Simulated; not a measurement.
# C on Ru(0001): change of the work function, part 3 of 4

How does C on the fcc site change the work function of Ru(0001) as the layer fills?

Plane-wave DFT, PBE, built-in PAW (set soft_1); PAW set soft_1.

So far, work function, upper face (eV): step 2 (the clean slab) 5.05; step 3 (37 atoms, coverage 0.111 ML, cell 3x3) 5.22.

### Step 4. The covered slab, k-mesh 6×6×1, coverage 0.25 ML

System of this step: C/Ru(0001). The cell holds 17 atoms: 16 Ru and 1 C. Its edges and angles: a = 5.400 Å, b = 5.400 Å, c = 26.054 Å, α = 90.0°, β = 90.0°, γ = 60.0°. Vacuum lies along c.

Another coverage, to see how the dipoles act on each other as their distance changes.

input.yaml reads:

```yaml
crystal:
  lattice:
    - [5.4, 0.0, 0.0]
    - [2.7, 4.6765371804, 0.0]
    - [0.0, 0.0, 26.0541395351]
  atoms:
    - { symbol: Ru, position: [0.3333333333, 0.3333333333, 0.3454345513] }
    - { symbol: Ru, position: [0.0, 0.0, 0.4275098007] }
    - { symbol: Ru, position: [0.3333333333, 0.3333333333, 0.5103241057] }
    - { symbol: Ru, position: [0.0, 0.0, 0.5903574711] }
    - { symbol: Ru, position: [0.3333333333, 0.8333333333, 0.3454345513] }
    - { symbol: Ru, position: [0.0, 0.5, 0.4275098007] }
    - { symbol: Ru, position: [0.3333333333, 0.8333333333, 0.5103241057] }
    - { symbol: Ru, position: [0.0, 0.5, 0.5903574711] }
    - { symbol: Ru, position: [0.8333333333, 0.3333333333, 0.3454345513] }
    - { symbol: Ru, position: [0.5, 0.0, 0.4275098007] }
    - { symbol: Ru, position: [0.8333333333, 0.3333333333, 0.5103241057] }
    - { symbol: Ru, position: [0.5, 0.0, 0.5903574711] }
    - { symbol: Ru, position: [0.8333333333, 0.8333333333, 0.3454345513] }
    - { symbol: Ru, position: [0.5, 0.5, 0.4275098007] }
    - { symbol: Ru, position: [0.8333333333, 0.8333333333, 0.5103241057] }
    - { symbol: Ru, position: [0.5, 0.5, 0.5903574711] }
    - { symbol: C, position: [0.1666666667, 0.1666666667, 0.6545654487] }
kpoints:
  mp_grid: { grid: [6, 6, 1] }
hamiltonian:
  xc: pbe
  pseudopotentials: { kind: paw, paw: { folder: soft_1 } }
scf:
  occupations: { method: fermi_dirac, width: 0.1 }
  convergence: { dr2_threshold: 1.0e-08 }
efield:
  axis: 3
  dipole_correction: true
  ramp_position: 0.97
  ramp_width: 0.06
relax:
  f_tol: 0.02
  max_steps: 60
  constraints: [{ sites: [0, 1, 4, 5, 8, 9, 12, 13] }]
output:
  dos: { projected: true, e_range: [-8, 4] }
  write_potential: true
  write_density: true
  volumetric_format: npy
  elf: true
```

Run with:

```sh
$ dft run input.yaml --threads 4 --pin off --max-ram 16384MiB --backend cpu --events-out ev --progress --plain --runs-dir out
```

Numbers of over 12 decimals in the logs are rounded to 6 here.

Log:

```text
[...]
Crystal: 17 atoms, lattice volume = 657.953 Å³
Basis set: ecut = 420 eV, 12813 PW (Γ), exchange–correlation on 80×80×360 points (8 copies of the dense FFT grid, shifted against one another)
Bands: 156, of which v1, the nominal top of the filled ones, is band 130 counted from 1 (129 counted from 0)
Symmetry: 6 space group operations
[...]
k-points: 7 of 36 (time reversal used)
[...]
SCF iter   1: F=—  HF=-94311.220842 eV  |F-HF|=—  |Δ(HF+E_count)|=         —  Δρ=7.46e-2  dr2=5.72e1  ethr=3.10e-3  p=-0.000 e·Å  D=-2.27e-7 V/Å  ΔV_dip=0.00 eV  dr2_dipole=8.36e0  V_vac-E_F(+/−)=5.98/5.98 eV  ⟨swp⟩=8.6  Hψ=4750  notcnv=0
[...]
SCF iter  12: F=-94300.025117 eV  HF=-94300.025117 eV  |F-HF|=2.21e-8  |Δ(HF+E_count)|=   4.43e-8  Δρ=5.90e-7  dr2=3.61e-9  ethr=3.85e-12  p=-0.142 e·Å  D=-3.90e-2 V/Å  ΔV_dip=1.02 eV  dr2_dipole=1.69e-10  V_vac-E_F(+/−)=6.07/5.05 eV  ⟨swp⟩=10.7  Hψ=8252  notcnv=0
SCF 1 converged in 12 iterations: F = -94300.025117 eV  dr2 = 3.61e-9
[...]
relax step   1: F+E_penalty+E_count = -94300.02511747 eV  Δ(F+E_penalty+E_count) = +0.000e0 eV  max|allowed force component| = 4.344e0 eV/Å  Δτ_max = 0.0000 Å  (12 SCF iters, accepted)
[...]
SCF iter  10: F=-94301.133943 eV  HF=-94301.133943 eV  |F-HF|=1.03e-7  |Δ(HF+E_count)|=   8.53e-8  Δρ=8.17e-7  dr2=4.26e-9  ethr=2.35e-12  p=-0.110 e·Å  D=-3.03e-2 V/Å  ΔV_dip=0.79 eV  dr2_dipole=1.41e-11  V_vac-E_F(+/−)=5.83/5.04 eV  ⟨swp⟩=10.9  Hψ=8256  notcnv=0
SCF 2 converged in 10 iterations: F = -94301.133943 eV  dr2 = 4.26e-9
relax step   2: F+E_penalty+E_count = -94301.13394290 eV  Δ(F+E_penalty+E_count) = -1.109e0 eV  max|allowed force component| = 3.115e0 eV/Å  Δτ_max = 0.1949 Å  (10 SCF iters, accepted)
[...]
SCF iter  10: F=-94301.568839 eV  HF=-94301.568839 eV  |F-HF|=6.16e-8  |Δ(HF+E_count)|=   7.83e-8  Δρ=6.71e-7  dr2=2.90e-9  ethr=2.66e-12  p=-0.074 e·Å  D=-2.03e-2 V/Å  ΔV_dip=0.53 eV  dr2_dipole=1.35e-10  V_vac-E_F(+/−)=5.58/5.05 eV  ⟨swp⟩=11.1  Hψ=8291  notcnv=0
SCF 3 converged in 10 iterations: F = -94301.568839 eV  dr2 = 2.90e-9
[...]
relax step   3: F+E_penalty+E_count = -94301.56883861 eV  Δ(F+E_penalty+E_count) = -4.349e-1 eV  max|allowed force component| = 7.312e-1 eV/Å  Δτ_max = 0.1949 Å  (10 SCF iters, accepted)
[...]
relax step   4: F+E_penalty+E_count = -94301.64176962 eV  Δ(F+E_penalty+E_count) = -7.293e-2 eV  max|allowed force component| = 1.836e-1 eV/Å  Δτ_max = 0.1055 Å  (9 SCF iters, accepted)
[...]
relax step   5: F+E_penalty+E_count = -94301.64801834 eV  Δ(F+E_penalty+E_count) = -6.249e-3 eV  max|allowed force component| = 1.030e-1 eV/Å  Δτ_max = 0.0357 Å  (9 SCF iters, accepted)
SCF iter   1: F=—  HF=-94301.650240 eV  |F-HF|=—  |Δ(HF+E_count)|=         —  Δρ=8.25e-4  dr2=1.77e-2  ethr=7.25e-5  p=-0.059 e·Å  D=-1.62e-2 V/Å  ΔV_dip=0.42 eV  dr2_dipole=4.43e-3  V_vac-E_F(+/−)=5.48/5.06 eV  ⟨swp⟩=2.3  Hψ=1994  notcnv=0
[...]
SCF iter   8: F=-94301.650118 eV  HF=-94301.650118 eV  |F-HF|=3.66e-8  |Δ(HF+E_count)|=   2.79e-8  Δρ=4.97e-7  dr2=1.86e-9  ethr=3.85e-12  p=-0.059 e·Å  D=-1.63e-2 V/Å  ΔV_dip=0.43 eV  dr2_dipole=3.39e-10  V_vac-E_F(+/−)=5.48/5.06 eV  ⟨swp⟩=11.0  Hψ=8100  notcnv=0
SCF 6 converged in 8 iterations: F = -94301.650118 eV  dr2 = 1.86e-9
[...]
relax step   6: F+E_penalty+E_count = -94301.65011820 eV  Δ(F+E_penalty+E_count) = -2.100e-3 eV  max|allowed force component| = 1.108e-2 eV/Å  Δτ_max = 0.0128 Å  (8 SCF iters, accepted)
[...]
WARN: The output density's exchange-correlation potential varies sharply where the density is thin. Do not read a vacuum level from v_tot or v_xc, or from such a field of the output density. On a cell that repeats whose density bears no net charge and no dipole along the vacuum's axis use v_es (v_loc + v_h of the components); under efield.dipole_correction with no amplitude use v_es + v_field, which holds any externa [...]
SCF converged after 8 iterations
Free energy (F): -94301.650118 eV
[...]
Internal energy: -94301.061027 eV  (E = F + TS)
E sigma→0 (E₀):  -94301.355573 eV
Entropy (-TS):   -0.589091 eV (-34.652 meV/atom)
Fermi energy:    4.378552 eV
Dipole field:    D = -0.016336 V/Å  (p = -0.059401 e·Å, saw-weighted, corrected)
Work function:   Φ+ = 5.4819 eV   Φ− = 5.0562 eV
[...]
--- Forces (eV/Å), atoms counted from 1 ---
  atom   1  Ru     0.00464604     0.00268239     0.59485699
  atom   2  Ru     0.03448471     0.01990976    -0.55852559
  atom   3  Ru    -0.00004630    -0.00002673    -0.00323902
  atom   4  Ru    -0.00225656    -0.00130283    -0.00096982
  atom   5  Ru     0.00000000    -0.00536479     0.59485699
  atom   6  Ru    -0.00000000    -0.03981952    -0.55852559
  atom   7  Ru    -0.00000000     0.00005346    -0.00323902
  atom   8  Ru    -0.00000000     0.00260566    -0.00096982
  atom   9  Ru    -0.00464604     0.00268239     0.59485699
  atom  10  Ru    -0.03448471     0.01990976    -0.55852559
  atom  11  Ru     0.00004630    -0.00002673    -0.00323902
  atom  12  Ru     0.00225656    -0.00130283    -0.00096982
  atom  13  Ru     0.00000000     0.00000000     0.36957356
  atom  14  Ru    -0.00000000    -0.00000000    -0.46973373
  atom  15  Ru     0.00000000    -0.00000000    -0.01107835
  atom  16  Ru    -0.00000000    -0.00000000     0.00752696
  atom  17  C      0.00000000     0.00000000     0.00737448
  max |Σ_I F_I| component: 3.06e-5 eV/Å
--- Band table (eV; the first three rows and the last of 7) ---
  k-point 0: bands = [... 126 lower, 5.0061, 5.0118, 5.0118, 5.2708, 5.2969, 5.2969, 5.4588, 5.4588, ... 22 higher]
  k-point 1: bands = [... 126 lower, 4.4707, 4.6728, 4.8327, 4.9338, 5.0151, 5.0845, 5.1959, 5.2605, ... 22 higher]
  k-point 2: bands = [... 126 lower, 3.8526, 3.9872, 4.2516, 4.3125, 4.5227, 4.6267, 4.6287, 4.6828, ... 22 higher]
  k-point 6: bands = [... 126 lower, 3.8501, 3.8978, 3.9859, 4.0870, 4.2909, 4.4307, 4.4392, 4.6876, ... 22 higher]
--- Relaxed structure (6 steps of the walk, 6 accepted, 0 SCFs on fresh bases) ---
  F+E_penalty+E_count = -94301.65011820 eV   max|allowed force component| = 1.108e-2 eV/Å
  atoms:
    - { symbol: Ru, position: [0.333333, 0.333333, 0.345435] }
[...]
- { symbol: Ru, position: [0.332624, 0.332624, 0.510132] }
    - { symbol: Ru, position: [-0.00478131, -0.00478131, 0.593775] }
    - { symbol: Ru, position: [0.333333, 0.833333, 0.345435] }
    - { symbol: Ru, position: [5.551115123125783e-17, 0.5, 0.4275098007] }
    - { symbol: Ru, position: [0.332624, 0.834752, 0.510132] }
    - { symbol: Ru, position: [-0.00478131, 0.509563, 0.593775] }
    - { symbol: Ru, position: [0.833333, 0.333333, 0.345435] }
    - { symbol: Ru, position: [0.5, 2.6667121670171404e-17, 0.4275098007] }
    - { symbol: Ru, position: [0.834752, 0.332624, 0.510132] }
    - { symbol: Ru, position: [0.509563, -0.00478131, 0.593775] }
    - { symbol: Ru, position: [0.833333, 0.833333, 0.345435] }
    - { symbol: Ru, position: [0.5, 0.5, 0.4275098007] }
    - { symbol: Ru, position: [0.833333, 0.833333, 0.507974] }
    - { symbol: Ru, position: [0.5, 0.5, 0.589382] }
    - { symbol: C, position: [0.166667, 0.166667, 0.635455] }
```

Wall time 2.6 min (4 threads of Arm Neoverse V1, shared host); peak memory 2.5 GiB.

Relaxation path:

```
step  energy less that of the first step (eV)  largest force component (eV/Å)
   1                                   0.0000                          4.3441
   2                                  -1.1088                          3.1148
   3                                  -1.5437                          0.7312
   4                                  -1.6167                          0.1836
   5                                  -1.6229                          0.1030
   6                                  -1.6250                          0.0111
```

Forces are held to the 6 operations that the run works with; a distortion that breaks them can't arise in this run.

The atoms that moved most (Å):

```
atom      dx      dy      dz  length
 C17   0.000   0.000  -0.498   0.498
 Ru8   0.000   0.045   0.089   0.100
Ru12   0.039  -0.022   0.089   0.100
 Ru4  -0.039  -0.022   0.089   0.100
Ru15   0.000   0.000  -0.061   0.061
Ru16   0.000   0.000  -0.025   0.025
Ru11   0.006  -0.003  -0.005   0.008
 Ru3  -0.006  -0.003  -0.005   0.008
```

The relaxed structure:

```
Ru C
1.0
     5.40000    0.00000    0.00000
     2.70000    4.67654    0.00000
     0.00000    0.00000   26.05414
Ru C
16 1
Cartesian
  2.7000 1.5588 9.0000
  0.0000 0.0000 11.1384
  2.6943 1.5555 13.2910
  -0.0387 -0.0224 15.4703
  4.0500 3.8971 9.0000
  1.3500 2.3383 11.1384
  4.0500 3.9037 13.2910
  1.3500 2.3830 15.4703
  5.4000 1.5588 9.0000
  2.7000 0.0000 11.1384
  5.4057 1.5555 13.2910
  2.7387 -0.0224 15.4703
  6.7500 3.8971 9.0000
  4.0500 2.3383 11.1384
  6.7500 3.8971 13.2348
  4.0500 2.3383 15.3558
  1.3500 0.7794 16.5562
```

Numbers from this step:

```
energy at zero smearing        : -94301.3556 eV
work function, upper face      : 5.482 eV
work function, lower face      : 5.056 eV
dipole along the normal        : -0.05940 e·Å
step between the vacuum levels : 0.4256 eV
```

The density of states has structure finer than the step of the table below, so its rows give means over 0.25 eV, whole bins alone (the curve runs from -8 to 1.98 eV). Peaks (eV: height): -4.360: 44.7, -4.120: 42.3, -3.580: 44.8, -2.800: 41.9, -1.500: 42.6, -1.440: 46.7, 0.780: 60.5.

The density of states by energy, zero at the Fermi level; means over each step:

energy (eV), density of states (states/eV a cell) and a bar:
```
    -7.75        0.0 
    -7.50        0.1 
    -7.25        0.9 #
    -7.00        0.9 #
    -6.75        1.1 #
    -6.50        1.2 #
    -6.25        2.1 ##
    -6.00       10.5 ##########
    -5.75       17.8 ##################
    -5.50       20.4 ####################
    -5.25       24.6 ########################
    -5.00       19.8 ####################
    -4.75       17.4 #################
    -4.50       22.7 ######################
    -4.25       24.9 #########################
    -4.00       21.3 #####################
    -3.75       16.0 ################
    -3.50       20.8 #####################
    -3.25       15.6 ###############
    -3.00       18.9 ###################
    -2.75       30.3 ##############################
    -2.50       23.4 #######################
    -2.25       27.5 ###########################
    -2.00       29.7 #############################
    -1.75       25.2 #########################
    -1.50       28.1 ############################
    -1.25       19.5 ###################
    -1.00       15.3 ###############
    -0.75       19.7 ####################
    -0.50       18.0 ##################
    -0.25       17.8 ##################
     0.00       16.8 #################
     0.25       20.2 ####################
     0.50       21.3 #####################
     0.75       25.8 ##########################
     1.00       26.6 ##########################
     1.25       25.5 #########################
     1.50       23.0 #######################
     1.75       10.0 ##########
```

Projected DOS per atom over height of the atomic layer and energy from the Fermi level. Layers: Ru4 Ru4 Ru4 Ru4 C from below.

Values in states/eV, 22 rows by 5 columns, each cell a mean:
```
0.74 0.67 0.66 0.53 0.33
1.28 1.90 1.72 1.08 0.42
1.77 1.51 1.50 1.32 0.44
1.42 1.17 1.23 1.27 0.43
1.28 0.80 0.85 1.29 0.33
1.61 0.79 0.92 1.38 0.41
1.33 0.80 0.85 1.01 0.37
1.75 1.18 1.20 1.54 0.33
2.38 1.40 1.29 1.52 0.33
1.75 1.51 1.52 1.61 0.40
1.59 1.54 1.72 1.53 0.31
0.87 1.10 1.07 1.19 0.49
1.11 1.02 1.10 0.90 0.63
1.30 1.43 1.51 1.39 0.83
1.14 1.34 1.10 1.39 0.96
0.93 1.57 1.37 1.07 0.67
0.58 1.83 1.74 0.87 0.52
0.20 1.00 1.13 0.54 0.34
0.03 0.14 0.14 0.05 0.03
0.03 0.10 0.10 0.02 0.01
0.02 0.07 0.06 0.01 0.00
0.00 0.00 0.00 0.00 0.00
```
Columns: height of the atomic layer (Å) from 9 to 16.6 (not evenly spaced); rows upwards: energy from the Fermi level (eV) from -7.96 to 1.95.

Electrostatic potential energy in the ca plane at fractional y = 0.000, with atoms of Ru within 0.2 Å of it. With pseudopotentials it is smooth inside the atoms' cores, unlike the true potential.

Values in eV, 8 rows by 16 columns, each cell a mean:
```
  4   2 -22 -59  -2   1  -3 -63 -20   8  10  10  10  10  10  10
 -5 -14   2  -4   0 -19   2  -6   3   9  10  10  10  10  10  10
 -2  -9  -2 -15   0 -12   1 -19  -1   9  10  10  10  10  10  10
  6   4 -29 -71  -4   3  -6 -74 -27   8  10  10  10  10  10  10
  5   2 -22 -60  -2   1  -2 -58 -17   8  10  10  10  10  10  10
 -5 -14   2  -4   0 -20   2  -2   0   7  10  10  10  10  10  10
 -2  -9  -2 -16   1 -13   1 -13  -2   7  10  10  10  10  10  10
  6   4 -29 -71  -4   3  -5 -71 -25   8  10  10  10  10  10  10
```
Columns run along c (16.0 Å, from fractional 0.31 to 0.92 of the cell; values clipped at the 3rd and 97th percentile), rows up along a (5.4 Å). Atoms in or near the plane, at fractional coordinates: Ru at (0.43, 0.00), Ru at (0.59, 0.00), Ru at (0.43, 0.50), Ru at (0.59, 0.51).

ELF in the ca plane at fractional y = 0.000, with atoms of Ru within 0.2 Å of it. It is the smooth field of the valence electrons, not physical close to the nuclei.

Ten even steps from '0' (0.00) to '9' (0.77), each cell a mean:
```
44333346777433333337777411100000000000000000
33333334665333333334665311100000000000000000
23553333333333543333343322100000000000000000
23554333333333553233344332100000000000000000
23443333443333443333554221100000000000000000
33333336776333333336777311100000000000000000
44434347767434334347767422110000000000000000
44333346777433333346776434421000000000000000
33333334665333333334654578742000000000000000
23453333333333453233335899853100000000000000
23554333333323553233336899863100000000000000
23443333443333443333444689852100000000000000
33333336776333333346775456531000000000000000
44444347767434334346767422210000000000000000
```
Columns run along c (16.0 Å, from fractional 0.31 to 0.92 of the cell), rows up along a (5.4 Å). Atoms in or near the plane, at fractional coordinates: Ru at (0.43, 0.00), Ru at (0.59, 0.00), Ru at (0.43, 0.50), Ru at (0.59, 0.51).

Valence density in the ca plane at fractional y = 0.000, with atoms of Ru within 0.2 Å of it. It is the smooth field of the valence electrons, not physical close to the nuclei.

Ten steps, logarithmic in the rise over the least value, from '0' (0 e/Å³) to '9' (11 e/Å³), each cell a mean:
```
12333347998533332358998520000000000000000000
23343335775333443335776310000000000000000000
24554333443334554323443210000000000000000000
24564323333234654323333210000000000000000000
23444334554334443334664210000000000000000000
12333347887433333347887420000000000000000000
12222358998532222358998521000000000000000000
12333347998533332347997521000000000000000000
23443335776333443335775432100000000000000000
24554333443334554323344432100000000000000000
24564323333234664322333433100000000000000000
23444334554333443334554432100000000000000000
12333346887433333346887431100000000000000000
12222358998532222358998521000000000000000000
```
Columns run along c (16.0 Å, from fractional 0.31 to 0.92 of the cell), rows up along a (5.4 Å). Atoms in or near the plane, at fractional coordinates: Ru at (0.43, 0.00), Ru at (0.59, 0.00), Ru at (0.43, 0.50), Ru at (0.59, 0.51).

The relaxation took 6 steps and lowered the energy by 1.6 eV; the largest force on the free atoms ends at 0.011 eV/Å.

By hand: a sheet of dipoles makes a step −p/(ε₀A) in the electron's potential. With e/ε₀ = 180.95 V·Å, p = -0.05940 e·Å and A = 25.25 Å², that is −180.95 × (-0.05940) / 25.25 = +0.426 eV, and the two vacuum levels of the run differ by +0.426 eV.

The covered face has 5.48 eV, +0.44 eV against the clean one; the bare back face has moved by -0.02 eV, a measure of how thin the slab is.

(Continued in part 4 of 4.)

[Logs are printed without paths, hosts, clocks, repeated set-up lines and the standing remarks that a program may print on its own settings, such as how far it seeks lower states.]

[Hosts, paths, dates, database ids (printed as entryN), source tags and the programs' standing remarks are cut or masked in the printed files.]

[Maps of the electrostatic potential energy from the program leave out the sawtooth potential of an applied field or a dipole correction, so their vacuum need not be flat; planar profiles and work functions include it.]

[The density of states shown here was stored with 400 of the rows of the run's finer table, so its peaks can read low, often by over a quarter, or be missed, and its means over a window can be off by a tenth or more.]
